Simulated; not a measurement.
# Sc2NS2 MXene bilayer (AA) in a perpendicular field

Wanted: the out-of-plane response of the Sc2NS2 MXene bilayer (AA). A positive field points along +c.

Calculated with an electronic-structure code; plane-wave DFT, PBE-D4, built-in PAW.

### Step 1. Starting point

The cell holds 10 atoms: 4 S, 4 Sc and 2 N. Its edges and angles: a = 3.155 Å, b = 3.155 Å, c = 61.588 Å, α = 90.0°, β = 90.0°, γ = 120.0°. Regions: layer 1: Sc2NS2 MXene, 5 atoms (2 S, 2 Sc and 1 N); layer 2: Sc2NS2 MXene, 5 atoms (2 S, 2 Sc and 1 N). Vacuum lies along c.

Structure file:

```cif
data_structure
_symmetry_space_group_name_H-M 'P 1'
_symmetry_Int_Tables_number 1
_cell_length_a 3.1546
_cell_length_b 3.1546
_cell_length_c 61.5883
_cell_angle_alpha 90.000
_cell_angle_beta 90.000
_cell_angle_gamma 120.000
_cell_volume 530.78
loop_
_atom_site_label
_atom_site_type_symbol
_atom_site_fract_x
_atom_site_fract_y
_atom_site_fract_z
_atom_site_occupancy
S1 S 0.33333 0.66667 0.37588 1
Sc2 Sc 0.66667 0.33333 0.40555 1
N3 N 0.00000 0.00000 0.42576 1
Sc4 Sc 0.33333 0.66667 0.44597 1
S5 S 0.66667 0.33333 0.47564 1
S6 S 0.33333 0.66667 0.52436 1
Sc7 Sc 0.66667 0.33333 0.55403 1
N8 N 0.00000 0.00000 0.57424 1
Sc9 Sc 0.33333 0.66667 0.59445 1
S10 S 0.66667 0.33333 0.62412 1
```

### Step 2. Relaxing the slab

The starting cell is a guess, so the in-plane lattice and the atoms are relaxed first, with the slab cut off from its images along the normal.

input.yaml

```yaml
crystal:
  lattice:
    - [3.15458, 0.0, 0.0]
    - [-1.57729, 2.7319464183, 0.0]
    - [0.0, 0.0, 61.588326208]
  atoms:
    - { symbol: S, position: [0.3333333333, 0.6666666667, 0.3758829217] }
    - { symbol: Sc, position: [0.6666666667, 0.3333333333, 0.4055536149], spin: 1.0 }
    - { symbol: "N", position: [0.0, 0.0, 0.4257638284] }
    - { symbol: Sc, position: [0.3333333333, 0.6666666667, 0.445974042], spin: 1.0 }
    - { symbol: S, position: [0.6666666667, 0.3333333333, 0.4756447351] }
    - { symbol: S, position: [0.3333333333, 0.6666666667, 0.5243552649] }
    - { symbol: Sc, position: [0.6666666667, 0.3333333333, 0.554025958], spin: 1.0 }
    - { symbol: "N", position: [0.0, 0.0, 0.5742361716] }
    - { symbol: Sc, position: [0.3333333333, 0.6666666667, 0.5944463851], spin: 1.0 }
    - { symbol: S, position: [0.6666666667, 0.3333333333, 0.6241170783] }
  periodic: [true, true, false]
magnetization:
  spin_polarized: true
kpoints:
  mp_grid: { grid: [12, 12, 1] }
hamiltonian:
  xc: pbe
  dispersion: d4
scf:
  occupations: { method: fermi_dirac, width: 0.05 }
  convergence: { dr2_threshold: 1.0e-09 }
relax:
  f_tol: 0.004
  max_steps: 90
  cell: {}
output:
  write_potential: true
  write_density: true
  volumetric_format: npy
```

Run with:

```console
$ dft run input.yaml --threads 4 --pin off --max-ram 12288MiB --backend cpu --events-out ev --progress --plain --runs-dir out
```

Numbers of over 12 decimals in the logs are rounded to 6 here.

The program printed:

```text
Warning: relax.cell: scf.convergence.dr2_threshold = 1e-9 eV is looser than the 1.56372302043e-10 eV advised for a relaxation that steers and ends on the stress (1e-10 eV for each atom of the cell: 10, times the square of relax.cell.stress_2d_tol = 0.05 N/m over 25.3 Å (the atoms' height at the walk's start and 5 Å past either face), 1.977e-2 GPa, over a crystal's default 0.05). What an SCF threshold leaves in a stress goes as its square root, and in the free energy as the threshold itself, and one threshold admits the most on a small cell: [figures from the program's tests cut] Set scf.convergence.dr2_threshold to 1.56372302043e-10 eV or tighter. [rest of the remark cut]
Engine: dft, x86_64-unknown-linux-gnu
Pseudopotentials: kind: paw
Pseudopotential: S, paw, valence charge 6, recommended cutoff 420 eV (normal), S.paw
Pseudopotential: Sc, paw, valence charge 11, recommended cutoff 420 eV (normal), Sc.paw
Pseudopotential: N, paw, valence charge 5, recommended cutoff 420 eV (normal), N.paw
Functional definition: PBE
  parameter kappa = 0.804
  parameter beta = 0.066725
  exchange = pbe_x(kappa = kappa, mu = beta*pi^2/3)
  correlation = pbe_c(beta = beta)
Crystal: 10 atoms, lattice volume = 530.777 Å³
Basis set: ecut = 420 eV, 10261 PW (Γ), exchange–correlation on 48×48×864 points (8 copies of the dense FFT grid, shifted against one another)
Bands: 51, of which v1, the nominal top of the filled ones, is band 39 counted from 1 (38 counted from 0)
Symmetry: 12 space group operations
Space group: P-3m1 (ITA 164), of the structure as read, at distance tolerance 8.1e-5 Å
Magnetic group: BNS 164.85 (UNI 1315), of the structure as read, at distance tolerance 8.1e-5 Å
k-points: 19 of 144
Non-local potential: S, projectors of the file, l = 0: 2, l = 1: 2, l = 2: 2
Non-local potential: Sc, projectors of the file, l = 0: 3, l = 1: 2, l = 2: 3, l = 3: 1
Non-local potential: N, projectors of the file, l = 0: 2, l = 1: 2, l = 2: 1
PAW form: soft (Blöchl's): semilocal exchange-correlation on the pseudo side does not see the compensation charge
PAW one-centre angular grid: S, 110 points (default); XC on 64 Gauss nodes
PAW one-centre angular grid: Sc, 590 points (default); XC on 64 Gauss nodes
PAW one-centre angular grid: N, 110 points (default); XC on 64 Gauss nodes
Initial density: superposition of atomic densities (neutral atoms: chi_scale 0, normalization atom)
Starting moments: Σ|m| = 4 μB on 4 of 10 sites
Initial wavefunctions: pseudopotential atomic-orbital guess
Functional: x = pbe(κ = 0.804, μ = 0.219515), c = pbe(β = 0.066725)
SCF iter   1: F=—  HF=-12941.538689 eV  |F-HF|=—  |Δ(HF+E_count)|=         —  Δρ=3.27e-2 (↑3.27e-2 ↓2.97e-2)  dr2=3.23e1  dr2_m=8.63e-1  M=1.099 μB ∫|m|=1.414 μB  β_m=0.30  ethr=3.10e-3  ⟨swp⟩=11.6  Hψ=12170  notcnv=0  defer=33
Mixer restart at iter 1: flushing history
preconditioner: auto → LDOS  [metal: Δε(μ)=0.005 eV  Ē_g=9.131 eV  σ=0.050 eV  W_gap=0.02  n_scr=38 (ndim 8)  ℏωp=10.9 eV  f_vac=0.690  D(μ)=6.13/eV (n_scr^D=28)]
spin=Collinear: LDOS preconditioning applied to the charge; magnetization (m = ρ↑ − ρ↓) channel mixes plain (no charge-response kernel on spin).
SCF iter   2: F=—  HF=-12935.556882 eV  |F-HF|=—  |Δ(HF+E_count)|=    5.98e0  Δρ=1.52e-2 (↑1.52e-2 ↓1.19e-2)  dr2=3.04e0  dr2_m=5.14e-1  M=0.682 μB ∫|m|=1.105 μB  β_m=0.37  ethr=3.10e-3  ⟨swp⟩=4.5  Hψ=4442  notcnv=0  defer=174
SCF iter   3: F=—  HF=-12935.479377 eV  |F-HF|=—  |Δ(HF+E_count)|=   7.75e-2  Δρ=8.70e-3 (↑8.70e-3 ↓7.19e-3)  dr2=3.74e-1  dr2_m=1.87e-1  M=0.447 μB ∫|m|=0.803 μB  β_m=0.61  ethr=3.10e-3  ⟨swp⟩=3.3  Hψ=3871  notcnv=0  defer=192
SCF iter   4: F=—  HF=-12935.826444 eV  |F-HF|=—  |Δ(HF+E_count)|=   3.47e-1  Δρ=2.47e-3 (↑2.47e-3 ↓1.84e-3)  dr2=3.78e-2  dr2_m=1.63e-2  M=0.205 μB ∫|m|=0.389 μB  β_m=0.65  ethr=4.79e-4  ⟨swp⟩=3.6  Hψ=4158  notcnv=0  defer=192
SCF iter   5: F=—  HF=-12935.859408 eV  |F-HF|=—  |Δ(HF+E_count)|=         —  Δρ=7.79e-4 (↑7.79e-4 ↓7.33e-4)  dr2=5.56e-4  dr2_m=2.59e-3  M=0.051 μB ∫|m|=0.142 μB  β_m=0.65  ethr=4.85e-5  ⟨swp⟩=3.5  Hψ=4524  notcnv=0  defer=192
SCF iter   6: F=—  HF=-12935.862336 eV  |F-HF|=—  |Δ(HF+E_count)|=   2.93e-3  Δρ=3.98e-4 (↑3.47e-4 ↓3.98e-4)  dr2=4.13e-4  dr2_m=6.28e-4  M=0.026 μB ∫|m|=0.077 μB  β_m=0.82  ethr=7.13e-7  ⟨swp⟩=3.9  Hψ=4793  notcnv=0  defer=192
SCF iter   7: F=—  HF=-12935.863333 eV  |F-HF|=—  |Δ(HF+E_count)|=   9.97e-4  Δρ=2.25e-4 (↑2.25e-4 ↓9.74e-5)  dr2=5.09e-4  dr2_m=8.31e-5  M=0.009 μB ∫|m|=0.026 μB  β_m=0.72  ethr=5.30e-7  ⟨swp⟩=2.9  Hψ=3892  notcnv=0  defer=192
SCF iter   8: F=—  HF=-12935.863360 eV  |F-HF|=—  |Δ(HF+E_count)|=   2.69e-5  Δρ=5.17e-5 (↑5.17e-5 ↓4.12e-5)  dr2=4.55e-6  dr2_m=9.47e-6  M=0.003 μB ∫|m|=0.008 μB  β_m=0.80  ethr=5.30e-7  ⟨swp⟩=3.0  Hψ=3934  notcnv=0  defer=192
SCF iter   9: F=—  HF=-12935.863357 eV  |F-HF|=—  |Δ(HF+E_count)|=   3.46e-6  Δρ=1.14e-5 (↑8.53e-6 ↓1.14e-5)  dr2=2.71e-6  dr2_m=3.02e-7  M=0.000 μB ∫|m|=0.001 μB  β_m=0.78  ethr=5.83e-9  ⟨swp⟩=3.8  Hψ=4734  notcnv=0  defer=192
SCF iter  10: F=—  HF=-12935.863357 eV  |F-HF|=—  |Δ(HF+E_count)|=   3.08e-7  Δρ=3.40e-6 (↑2.46e-6 ↓3.40e-6)  dr2=1.55e-7  dr2_m=3.44e-8  M=0.000 μB ∫|m|=0.001 μB  β_m=0.81  ethr=3.48e-9  ⟨swp⟩=3.3  Hψ=3928  notcnv=0  defer=192
SCF iter  11: F=—  HF=-12935.863357 eV  |F-HF|=—  |Δ(HF+E_count)|=   9.55e-8  Δρ=1.19e-6 (↑1.19e-6 ↓1.09e-6)  dr2=1.22e-8  dr2_m=4.66e-9  M=0.000 μB ∫|m|=0.000 μB  β_m=0.85  ethr=1.99e-10  ⟨swp⟩=3.4  Hψ=4049  notcnv=0  defer=192
SCF iter  12: F=—  HF=-12935.863357 eV  |F-HF|=—  |Δ(HF+E_count)|=   1.97e-8  Δρ=7.27e-7 (↑6.99e-7 ↓7.27e-7)  dr2=4.16e-9  dr2_m=1.97e-9  M=0.000 μB ∫|m|=0.000 μB  β_m=0.92  ethr=1.57e-11  ⟨swp⟩=3.6  Hψ=4232  notcnv=0  defer=192
SCF iter  13: F=—  HF=-12935.863357 eV  |F-HF|=—  |Δ(HF+E_count)|=   1.06e-8  Δρ=4.48e-7 (↑4.00e-7 ↓4.48e-7)  dr2=1.09e-9  dr2_m=7.71e-10  M=0.000 μB ∫|m|=0.000 μB  β_m=0.96  ethr=5.33e-12  ⟨swp⟩=3.1  Hψ=3879  notcnv=0  defer=192
SCF iter  14: F=—  HF=-12935.863357 eV  |F-HF|=—  |Δ(HF+E_count)|=   1.40e-9  Δρ=2.04e-7 (↑2.04e-7 ↓1.82e-7)  dr2=2.88e-10  dr2_m=1.41e-10  M=0.000 μB ∫|m|=0.000 μB  β_m=0.97  ethr=1.28e-12  ⟨swp⟩=8.4  Hψ=14192  notcnv=0
SCF iter  15: F=-12935.863357 eV  HF=-12935.863357 eV  |F-HF|=0.00e0  |Δ(HF+E_count)|=   1.27e-9  Δρ=7.72e-8 (↑7.72e-8 ↓7.60e-8)  dr2=1.17e-10  dr2_m=9.63e-12  M=0.000 μB ∫|m|=0.000 μB  ethr=1.00e-12  ⟨swp⟩=9.3  Hψ=11537  notcnv=0
[...]
relax step  11: F+E_penalty+E_count = -12936.50991828 eV  Δ(F+E_penalty+E_count) = -4.295e-5 eV  max|allowed force component| = 3.404e-3 eV/Å  Δτ_max = 0.0024 Å  P = -0.007 N/m  Ω = 579.709 Å³  energy of the carried Pulay correction = -1.996e-4 eV  fix = [c, alpha, beta]  reactions: c -0.000 N/m  (8 SCF iters, accepted)
iter 1 solved again at ethr=8.98e-8 eV; its pass at ethr=3.10e-3 eV (dr2=7.01e-5 eV) is discarded
SCF iter   1: F=—  HF=-12936.510067 eV  |F-HF|=—  |Δ(HF+E_count)|=         —  Δρ=1.45e-6 (↑1.45e-6 ↓1.45e-6)  dr2=9.84e-9  dr2_m=2.09e-12  M=0.000 μB ∫|m|=0.000 μB  β_m=0.65  ethr=8.98e-8  ⟨swp⟩=6.6  Hψ=20386  notcnv=0
eigensolver tolerance schedule: the retry pair's looser diagonalisation over-reported the residual by 7120.63 of it (diagonalisation noise at 0.26 of the residual, at the tolerance the schedule requests for it); recorded, not acted on — ethr = c·dr2/N_el stays at c = 1.0e-1
preconditioner: auto → LDOS  [metal: Δε(μ)=0.049 eV  Ē_g=7.907 eV  σ=0.050 eV  W_gap=0.24  n_scr=34 (ndim 8)  ℏωp=10.5 eV  f_vac=0.702  D(μ)=4.71/eV (n_scr^D=22)]
spin=Collinear: LDOS preconditioning applied to the charge; magnetization (m = ρ↑ − ρ↓) channel mixes plain (no charge-response kernel on spin).
SCF iter   2: F=—  HF=-12936.510100 eV  |F-HF|=—  |Δ(HF+E_count)|=   3.29e-5  Δρ=6.07e-7 (↑6.06e-7 ↓6.07e-7)  dr2=9.46e-9  dr2_m=6.99e-13  M=0.000 μB ∫|m|=0.000 μB  β_m=0.41  ethr=1.26e-11  ⟨swp⟩=6.2  Hψ=7538  notcnv=0
SCF iter   3: F=—  HF=-12936.510100 eV  |F-HF|=—  |Δ(HF+E_count)|=   1.44e-7  Δρ=4.64e-7 (↑4.64e-7 ↓4.64e-7)  dr2=1.30e-9  dr2_m=5.86e-13  M=0.000 μB ∫|m|=0.000 μB  β_m=0.71  ethr=1.21e-11  ⟨swp⟩=2.3  Hψ=2623  notcnv=0
SCF iter   4: F=-12936.510102 eV  HF=-12936.510102 eV  |F-HF|=3.18e-8  |Δ(HF+E_count)|=   1.84e-6  Δρ=8.48e-8 (↑8.43e-8 ↓8.48e-8)  dr2=2.41e-10  dr2_m=9.49e-14  M=-0.000 μB ∫|m|=0.000 μB  ethr=1.28e-12  ⟨swp⟩=14.4  Hψ=16094  notcnv=0
the starting moments were not kept: the SCF closed with an absolute magnetisation of 1.5e-6 μB, where they sum to 4 μB in size (4 sites). That is at most 0.1 of that sum. Measured as dr2_m measures the in/out step, that magnetisation stands 1.6e-13 eV from none, at or under the dr2_threshold of 1.0e-9 eV: it is no larger than a step whose dr2_m would equal this threshold.
SCF 12 converged in 4 iterations: F = -12936.510102 eV  dr2 = 2.41e-10
relax step  12: F+E_penalty+E_count = -12936.51010196 eV  Δ(F+E_penalty+E_count) = -1.837e-4 eV  max|allowed force component| = 3.404e-3 eV/Å  Δτ_max = 0.0000 Å  P = -0.006 N/m  Ω = 579.709 Å³  fix = [c, alpha, beta]  reactions: c -0.000 N/m  stress off target by 5.51e-3 N/m on what of the cell is left free  SCF on the basis re-selected at this cell (its energy is not comparable with the rows above)  (4 SCF iters)
basis re-selected at this cell: Δ(F+E_penalty+E_count) = -1.837e-4 eV, ΔP = +0.001 N/m vs the last step (what re-selecting the basis moved, of the pressure what is left beyond the Pulay correction that the steps carried, after the strain that the cell walked since its last selection, with what the two solves' SCF thresholds leave and, on support functions, any second-order correction that the steps lacked; it is no m [...]
WARN: The input density's exchange-correlation potential varies sharply where the density is thin. Do not read a vacuum level from v_tot or v_xc, or from such a field of the output density. On a cell that repeats whose density bears no net charge and no dipole along the vacuum's axis use v_es (v_loc + v_h of the components); under efield.dipole_correction with no amplitude use v_es + v_field, which holds any external [...]
SCF converged after 4 iterations
Magnetization: -0.0000 μB (39.0000 up, 39.0000 down)
Absolute magnetization: 0.0000 μB (∫|ρ↑−ρ↓|, with the PAW one-centre terms)
Spin contamination: 0.0000 ħ² per cell (⟨S²⟩ above its minimum at these occupations)
Per-site moments (μB) at R_I (Å): [(-2.670973746229224e-7, 1.044043), (-6.986720142407939e-9, 0.942009), (-7.620919996683638e-9, 0.942009), (8.399626873484114e-9, 0.944173), (2.624121916946311e-7, 1.040650), (2.6241219169958043e-7, 1.040650), (8.399626883201278e-9, 0.944173), (-7.620919981221614e-9, 0.942009), (-6.986720197531697e-9, 0.942009), (-2.6709737460434457e-7, 1.044043)]
Free energy (F): -12936.510102 eV
Harris-Foulkes:  -12936.510102 eV  (|F-HF|=3.18e-8)
Internal energy: -12936.470443 eV  (E = F + TS)
E sigma→0 (E₀):  -12936.490273 eV
Entropy (-TS):   -0.039659 eV (-3.966 meV/atom)
Fermi energy:    -6.794312 eV
--- Per-component energies (eV) ---
  E_band       = -1776.067614
  E_kinetic    = 1739.759242
  E_local      = -579050.684689  (includes V_loc(G=0)·N_el)
  E_nonlocal   = 527.076253
  E_hartree    = 288276.169030
  E_xc         = -932.663693
  E_vxc        = -1028.070854  (∫ρ·V_xc dr)
  E_paw        = -6473.871798  (= ΣΔE_a)
  E_vpaw       = -516.488280  (= ΣTr[D̂ρ^β])
  E_aug_tail   = 0.000225  (compensation charges beyond the density's cutoff)
  E_ewald      = 282980.892161
  E_disp       = -3.147175  (pairwise vdW)
  E_smearing   = -0.039659  (= −TS)
  E_closure    = 0.000000  (closes the sum)
  Σ components = -12936.510102   (vs F -12936.510102, Δ=0.00e0)
--- Forces (eV/Å), atoms counted from 1 ---
  atom   1  S      0.00000000     0.00000000     0.00034306
  atom   2  Sc     0.00000000    -0.00000000     0.00291146
  atom   3  N      0.00000000     0.00000000    -0.00069069
  atom   4  Sc     0.00000000     0.00000000    -0.00340352
  atom   5  S      0.00000000    -0.00000000     0.00052925
  atom   6  S      0.00000000     0.00000000    -0.00052925
  atom   7  Sc     0.00000000    -0.00000000     0.00340352
  atom   8  N     -0.00000000    -0.00000000     0.00069069
  atom   9  Sc    -0.00000000     0.00000000    -0.00291146
  atom  10  S      0.00000000    -0.00000000    -0.00034306
  max |Σ_I F_I| component: 2.31e-17 eV/Å
--- 2D stress c σ (N/m, compression-positive) ---
       -0.005511       0.000000      -0.000000
        0.000000      -0.005511       0.000000
       -0.000000       0.000000      -0.000000
  P = ½ c Tr σ = -0.0055 N/m
--- Band table (eV; the first three rows and the last of 38) ---
  k-point 0 ↑: bands = [... 35 lower, -6.4931, -5.8046, -5.8046, -5.7603, -5.7603, -4.2955, -4.1958, -4.1958, ... 8 higher]
  k-point 1 ↑: bands = [... 35 lower, -6.5346, -6.3526, -6.3060, -6.0081, -5.9597, -4.3880, -4.3347, -4.0814, ... 8 higher]
  k-point 2 ↑: bands = [... 35 lower, -6.9436, -6.7334, -6.6714, -6.3669, -6.3099, -4.8188, -4.7439, -3.7996, ... 8 higher]
  k-point 18 ↓: bands = [... 35 lower, -8.8792, -8.1817, -8.1817, -8.0758, -8.0758, -3.5024, -3.5005, -3.5005, ... 8 higher]
  the weakly bound empty levels are not read free of the cell's end (no_gap_told)
--- Relaxed structure (10 steps of the walk, 10 accepted, 2 SCFs on fresh bases) ---
  F+E_penalty+E_count = -12936.51010196 eV   max|allowed force component| = 3.404e-3 eV/Å   (the final SCF, on the basis selected at the relaxed cell)
  cell:  # Å, volume = 579.7090 Å³
    - [3.296784, 0, 0]
    - [-1.648392, 2.855099, 0]
    - [0, 0, 61.588326208]
  atoms:
    - { symbol: S, position: [0.333333, 0.666667, 0.380271] }
    - { symbol: Sc, position: [0.666667, 0.333333, 0.407359] }
    - { symbol: N, position: [8.688105582321476e-19, 1.7376211164642956e-18, 0.427847] }
    - { symbol: Sc, position: [0.333333, 0.666667, 0.448488] }
    - { symbol: S, position: [0.666667, 0.333333, 0.475372] }
    - { symbol: S, position: [0.333333, 0.666667, 0.524628] }
    - { symbol: Sc, position: [0.666667, 0.333333, 0.551512] }
    - { symbol: N, position: [-8.688105582321478e-19, -1.7376211164642945e-18, 0.572153] }
    - { symbol: Sc, position: [0.333333, 0.666667, 0.592641] }
    - { symbol: S, position: [0.666667, 0.333333, 0.619729] }
```

Elapsed: 4.6 min, on 4 threads of Intel Xeon Platinum 8488C (Sapphire Rapids), shared host; peak memory 1.9 GiB.

Relaxation path:

```
step  energy less that of the first step (eV)  largest force component (eV/Å)  volume (Å³)
   1                                   0.0000                          1.2733       530.78
   2                                  -0.5463                          0.6721       576.93
   3                                  -0.5545                          0.6504       581.84
   4                                  -0.6284                          0.0454       579.41
   5                                  -0.6292                          0.0355       578.54
   6                                  -0.6295                          0.0153       578.79
   7                                  -0.6295                          0.0045       578.77
   8                                  -0.6295                          0.0028       578.76
  9*                                  -0.6466                          0.0028       578.76
  10                                  -0.6465                          0.0044       579.86
  11                                  -0.6466                          0.0034       579.71
 12*                                  -0.6467                          0.0034       579.71
```

Relaxation steps marked * repeat the geometry before them on a plane-wave basis chosen anew for their cell, so energy and pressure can jump there.

The run keeps the 12 symmetry operations that it works with, so distortions that break them were not tested.

```
cell as run  before  after  change
      a (Å)   3.155  3.297  +4.5 %
      b (Å)   3.155  3.297  +4.5 %
```

The atoms that moved most (Å, along periodic axes as changes of fractional coordinates times the final cell, across vacuum about the mean position):

```
atom     dx     dy      dz  length
  S1  0.000  0.000   0.270   0.270
 S10  0.000  0.000  -0.270   0.270
 Sc7  0.000  0.000  -0.155   0.155
 Sc4  0.000  0.000   0.155   0.155
  N8  0.000  0.000  -0.128   0.128
  N3  0.000  0.000   0.128   0.128
 Sc9  0.000  0.000  -0.111   0.111
 Sc2  0.000  0.000   0.111   0.111
```

Numbers from this step:

- energy at zero smearing: -12936.4903 eV

The lattice constant a goes from 3.155 to 3.297 Å.

(Part 1 of 4 ends here.)

[Logs are printed without paths, hosts, clocks, repeated set-up lines and the standing remarks that a program may print on its own settings, such as how far it seeks lower states.]

[Hosts, paths, dates, database ids (printed as entryN), source tags and the programs' standing remarks are cut or masked in the printed files.]

[Maps of the electrostatic potential energy from the program leave out the sawtooth potential of an applied field or a dipole correction, so their vacuum need not be flat; planar profiles and work functions include it.]
